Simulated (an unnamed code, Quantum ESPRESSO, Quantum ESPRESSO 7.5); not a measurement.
# Complex bands of Ge, diamond type, lattice constant set to 5.472 Å

Aim: how fast states decay in the gap of Ge, diamond type, lattice constant set to 5.472 Å.

Program: Quantum ESPRESSO 7.5. Level of theory: plane-wave DFT, PBE, GBRV ultrasoft pseudopotentials (cross-check by the unnamed code with PAW datasets). Results are calculated unless marked as measured.

### Step 1. Set-up

The structure is cubic, space group Fd-3m (No. 227). The conventional cell has a = 5.472 Å, b = 5.472 Å, c = 5.472 Å, α = 90.00°, β = 90.00°, γ = 90.00°. Nearest to Ge lie 4 Ge at 2.37 Å.

Structure file:

```cif
data_structure
_symmetry_space_group_name_H-M 'P 1'
_symmetry_Int_Tables_number 1
_cell_length_a 3.8693
_cell_length_b 3.8693
_cell_length_c 5.4720
_cell_angle_alpha 90.000
_cell_angle_beta 90.000
_cell_angle_gamma 90.000
_cell_volume 81.92
loop_
_atom_site_label
_atom_site_type_symbol
_atom_site_fract_x
_atom_site_fract_y
_atom_site_fract_z
_atom_site_occupancy
Ge1 Ge 0.00000 0.00000 0.00000 1
Ge2 Ge 0.50000 0.00000 0.25000 1
Ge3 Ge 0.50000 0.50000 0.50000 1
Ge4 Ge 0.00000 0.50000 0.75000 1
```

### Step 2. SCF with pw.x

pwcond needs a cell whose third axis lies along the current and stands perpendicular to the other two.

Contents of scf.in:

```
&control
  prefix = 'scf'
  outdir = './out'
  pseudo_dir = './pseudo'
  calculation = 'scf'
  tprnfor = .true.
/
&system
  ibrav = 0
  nat = 4
  ntyp = 1
  ecutwfc = 40
  ecutrho = 200
  occupations = 'fixed'
  nbnd = 32
/
&electrons
  conv_thr = 1e-09
  mixing_beta = 0.6
  electron_maxstep = 120
/
ATOMIC_SPECIES
  Ge  72.6300  ge_pbe_v1.4.uspp.F.UPF
CELL_PARAMETERS angstrom
  3.86928830665279 0.00000000000000 0.00000000000000
  0.00000000000000 3.86928830665279 0.00000000000000
  0.00000000000000 0.00000000000000 5.47200000000000
ATOMIC_POSITIONS crystal
  Ge  0.000000000000 0.000000000000 0.000000000000
  Ge  0.500000000000 0.000000000000 0.250000000000
  Ge  0.500000000000 0.500000000000 0.500000000000
  Ge  0.000000000000 0.500000000000 0.750000000000
K_POINTS automatic
  6 6 6 0 0 0
```

Launch:

```sh
OMP_NUM_THREADS=1 mpirun -n 2 pw.x -nk 2 -in scf.in > scf.out
```

Output:

```text
Program PWSCF v.7.5 starts
[citation notice left out]

     Parallel version (MPI & OpenMP), running on       2 processor cores
     Number of MPI processes:                 2
     Threads/MPI process:                     1

     MPI processes distributed on     1 nodes
[...]
Current dimensions of program PWSCF are:
     Max number of different atomic species (ntypx) = 10
     Max number of k-points (npk) =  40000
     Max angular momentum in pseudopotentials (lmaxx) =  4
     Found identity + ( -0.5000 -0.5000 -0.5000) symmetry
     This is a supercell, fractional translations are disabled
     Message from routine setup:
     using ibrav=0 with symmetry is DISCOURAGED, use correct ibrav instead

     K-points division:     npool     =       2
     Subspace diagonalization in iterative solution of the eigenvalue problem:
     a serial algorithm will be used

     G-vector sticks info
     --------------------
     sticks:   dense  smooth     PW     G-vecs:    dense   smooth      PW
     Sum         853     673    213                26427    18841    3227

     Using Slab Decomposition

     bravais-lattice index     =            0
     lattice parameter (alat)  =       7.3119  a.u.
     unit-cell volume          =     552.8469 (a.u.)^3
     number of atoms/cell      =            4
     number of atomic types    =            1
     number of electrons       =        56.00
     number of Kohn-Sham states=           32
     kinetic-energy cutoff     =      40.0000  Ry
     charge density cutoff     =     200.0000  Ry
     scf convergence threshold =      1.0E-09
     mixing beta               =       0.6000
     number of iterations used =            8  plain     mixing
     Exchange-correlation=  SLA  PW   PBX  PBC
                           (   1   4   3   4   0   0   0)

     celldm(1)=   7.311895  celldm(2)=   0.000000  celldm(3)=   0.000000
     celldm(4)=   0.000000  celldm(5)=   0.000000  celldm(6)=   0.000000

     crystal axes: (cart. coord. in units of alat)
               a(1) = (   1.000000   0.000000   0.000000 )
               a(2) = (   0.000000   1.000000   0.000000 )
               a(3) = (   0.000000   0.000000   1.414214 )

     reciprocal axes: (cart. coord. in units 2 pi/alat)
               b(1) = (  1.000000  0.000000  0.000000 )
               b(2) = (  0.000000  1.000000  0.000000 )
               b(3) = (  0.000000  0.000000  0.707107 )

     PseudoPot. # 1 for Ge read from file:
     ./pseudo/ge_pbe_v1.4.uspp.F.UPF
     Pseudo is Ultrasoft + core correction, Zval = 14.0
     Generated by new atomic code, or converted to UPF format
     Using radial grid of  873 points,  6 beta functions with:
                l(1) =   0
                l(2) =   0
                l(3) =   1
                l(4) =   1
                l(5) =   2
                l(6) =   2
     Q(r) pseudized with  8 coefficients,  rinner =    1.400   1.400   1.400
                                                       1.400   1.400

     atomic species   valence    mass     pseudopotential
     Ge               14.00    72.63000     Ge( 1.00)

      8 Sym. Ops. (no inversion) found

   Cartesian axes

     site n.     atom                  positions (alat units)
         1        Ge     tau(   1) = (   0.0000000   0.0000000   0.0000000  )
         2        Ge     tau(   2) = (   0.5000000   0.0000000   0.3535534  )
         3        Ge     tau(   3) = (   0.5000000   0.5000000   0.7071068  )
         4        Ge     tau(   4) = (   0.0000000   0.5000000   1.0606602  )

     number of k points=    40
                       cart. coord. in units 2pi/alat
        k(    1) = (   0.0000000   0.0000000   0.0000000), wk =   0.0092593
        k(    2) = (   0.0000000   0.0000000   0.1178511), wk =   0.0185185
        k(    3) = (   0.0000000   0.0000000   0.2357023), wk =   0.0185185
        k(    4) = (   0.0000000   0.0000000  -0.3535534), wk =   0.0092593
        k(    5) = (   0.0000000   0.1666667   0.0000000), wk =   0.0370370
        k(    6) = (   0.0000000   0.1666667   0.1178511), wk =   0.0740741
        k(    7) = (   0.0000000   0.1666667   0.2357023), wk =   0.0740741
        k(    8) = (   0.0000000   0.1666667  -0.3535534), wk =   0.0370370
        k(    9) = (   0.0000000   0.3333333   0.0000000), wk =   0.0370370
        k(   10) = (   0.0000000   0.3333333   0.1178511), wk =   0.0740741
[...]
k(   40) = (  -0.5000000  -0.5000000  -0.3535534), wk =   0.0092593

     Dense  grid:    26427 G-vectors     FFT dimensions: (  36,  36,  48)

     Smooth grid:    18841 G-vectors     FFT dimensions: (  30,  30,  45)

     Estimated max dynamical RAM per process >      82.89 MB

     Estimated total dynamical RAM >     159.32 MB

     Check: negative core charge=   -0.000002

     Initial potential from superposition of free atoms

     starting charge      55.9965, renormalised to      56.0000
     Starting wfcs are   36 randomized atomic wfcs

     total cpu time spent up to now is        2.0 secs

     per-process dynamical memory:    47.6 Mb

     Self-consistent Calculation

     iteration #  1     ecut=    40.00 Ry     beta= 0.60
     Davidson diagonalization with overlap
     ethr =  1.00E-02,  avg # of iterations =  2.6

     Threshold (ethr) on eigenvalues was too large:
     Diagonalizing with lowered threshold

     Davidson diagonalization with overlap
     ethr =  1.36E-04,  avg # of iterations =  3.2

     total cpu time spent up to now is        6.7 secs

     total energy              =    -854.56393278 Ry
     estimated scf accuracy    <       0.07980690 Ry

     iteration #  2     ecut=    40.00 Ry     beta= 0.60
[...]
total energy              =    -854.56472836 Ry
     estimated scf accuracy    <       0.00847622 Ry

     iteration #  3     ecut=    40.00 Ry     beta= 0.60
[...]
total energy              =    -854.56514079 Ry
     estimated scf accuracy    <       0.00007595 Ry

     iteration #  4     ecut=    40.00 Ry     beta= 0.60
[...]
total energy              =    -854.56516156 Ry
     estimated scf accuracy    <       0.00000266 Ry

     iteration #  5     ecut=    40.00 Ry     beta= 0.60
[...]
total energy              =    -854.56516290 Ry
     estimated scf accuracy    <       0.00000023 Ry

     iteration #  6     ecut=    40.00 Ry     beta= 0.60
[...]
total energy              =    -854.56516292 Ry
     estimated scf accuracy    <       0.00000009 Ry

     iteration #  7     ecut=    40.00 Ry     beta= 0.60
[...]
total energy              =    -854.56516295 Ry
     estimated scf accuracy    <          2.0E-09 Ry

     iteration #  8     ecut=    40.00 Ry     beta= 0.60
[...]
End of self-consistent calculation

          k = 0.0000 0.0000 0.0000 (  2405 PWs)   bands (ev):

   -15.1556 -15.1556 -15.1134 -15.1134 -15.1118 -15.0702 -15.0678 -15.0509
   -15.0509 -14.9157 -14.9157 -14.8432 -14.8432 -14.7975 -14.7975 -14.7959
   -14.7738 -14.7714 -14.7240 -14.7240  -3.7195   0.5673   0.5673   6.4175
     6.4175   9.8628   9.8636   9.8636  10.4665  10.4665  10.8425  12.4457

          k = 0.0000 0.0000 0.1179 (  2393 PWs)   bands (ev):

   -15.1531 -15.1531 -15.1192 -15.1167 -15.1167 -15.0858 -15.0625 -15.0536
   -15.0078 -14.9543 -14.8866 -14.8776 -14.8204 -14.8055 -14.7921 -14.7921
   -14.7762 -14.7608 -14.7286 -14.7286  -3.5949  -0.6935   1.9909   6.5483
     6.5483   8.5361   9.3189   9.3189  10.2752  10.9792  12.0797  12.1046

          k = 0.0000 0.0000 0.2357 (  2361 PWs)   bands (ev):

   -15.1462 -15.1462 -15.1263 -15.1253 -15.1253 -15.1105 -15.0469 -15.0194
   -14.9907 -14.9596 -14.9325 -14.8618 -14.8426 -14.7903 -14.7779 -14.7779
   -14.7763 -14.7530 -14.7413 -14.7413  -3.2227  -1.7596   3.5376   6.8427
     6.9360   6.9360   8.3952   8.3952  10.3879  11.3876  11.8058  13.2107

          k = 0.0000 0.0000-0.3536 (  2396 PWs)   bands (ev):

   -15.1361 -15.1361 -15.1361 -15.1361 -15.1240 -15.1240 -15.0224 -15.0224
   -14.9778 -14.9778 -14.9096 -14.9096 -14.8129 -14.8129 -14.7592 -14.7592
   -14.7592 -14.7592 -14.7583 -14.7583  -2.6078  -2.6078   5.1660   5.1660
     7.5642   7.5642   7.5642   7.5642  10.7764  10.7764  12.8118  12.8118

          k = 0.0000 0.1667 0.0000 (  2357 PWs)   bands (ev):

   -15.1714 -15.1566 -15.1289 -15.1188 -15.1122 -15.0563 -15.0488 -15.0457
   -15.0082 -14.9229 -14.9120 -14.8817 -14.8441 -14.8200 -14.8134 -14.7851
   -14.7739 -14.7540 -14.7232 -14.7100  -3.4714   0.3855   0.8505   5.4362
     6.6396   7.5360   8.7837   9.6838  10.6805  11.8212  12.4079  12.7216

          k = 0.0000 0.1667 0.1179 (  2382 PWs)   bands (ev):

   -15.1689 -15.1540 -15.1290 -15.1283 -15.1076 -15.0666 -15.0466 -15.0447
   -14.9834 -14.9564 -14.9067 -14.8790 -14.8246 -14.8166 -14.8159 -14.8035
   -14.7574 -14.7567 -14.7276 -14.7138  -3.3492  -0.5671   1.8831   5.6560
     6.6918   6.7641   9.2684   9.2689  10.8050  11.2312  12.5839  13.2166

[...]
highest occupied, lowest unoccupied level (ev):     9.8636   10.2752

!    total energy              =    -854.56516295 Ry
     estimated scf accuracy    <          1.7E-10 Ry

     The total energy is the sum of the following terms:
     one-electron contribution =    -534.54267688 Ry
     hartree contribution      =     321.90014392 Ry
     xc contribution           =    -233.50752041 Ry
     ewald contribution        =    -408.41510958 Ry

     convergence has been achieved in   8 iterations

     Forces acting on atoms (cartesian axes, Ry/au):

     atom    1 type  1   force =     0.00000000    0.00000000    0.00000000
     atom    2 type  1   force =     0.00000000    0.00000000   -0.00001228
     atom    3 type  1   force =     0.00000000    0.00000000    0.00000000
     atom    4 type  1   force =     0.00000000    0.00000000    0.00001228

     Total force =     0.000017     Total SCF correction =     0.000025
     SCF correction compared to forces is large: reduce conv_thr to get better values

[...]
=------------------------------------------------------------------------------=
   JOB DONE.
=------------------------------------------------------------------------------=
```

Wall time 25 s (2 MPI ranks of Intel Xeon Platinum 8488C (Sapphire Rapids), shared host); peak memory 0.23 GiB.

This step gave:

```
free energy                          : -11626.9514 eV
valence top, on the run's zero       : 9.864 eV
conduction bottom, on the run's zero : 10.28 eV
gap by band count                    : 0.4117 eV
```

The run needed 8 iterations to bring the estimated error under 1e-09 Ry.

[end of part 1 of 4]

[Logs are printed without paths, hosts, clocks, repeated set-up lines and the standing remarks that a program may print on its own settings, such as how far it seeks lower states.]

[Hosts, paths, dates, database ids (printed as entryN), source tags and the programs' standing remarks are cut or masked in the printed files.]

[Maps of the electrostatic potential energy from the unnamed code leave out the sawtooth potential of an applied field or a dipole correction, so their vacuum need not be flat; planar profiles and work functions include it.]
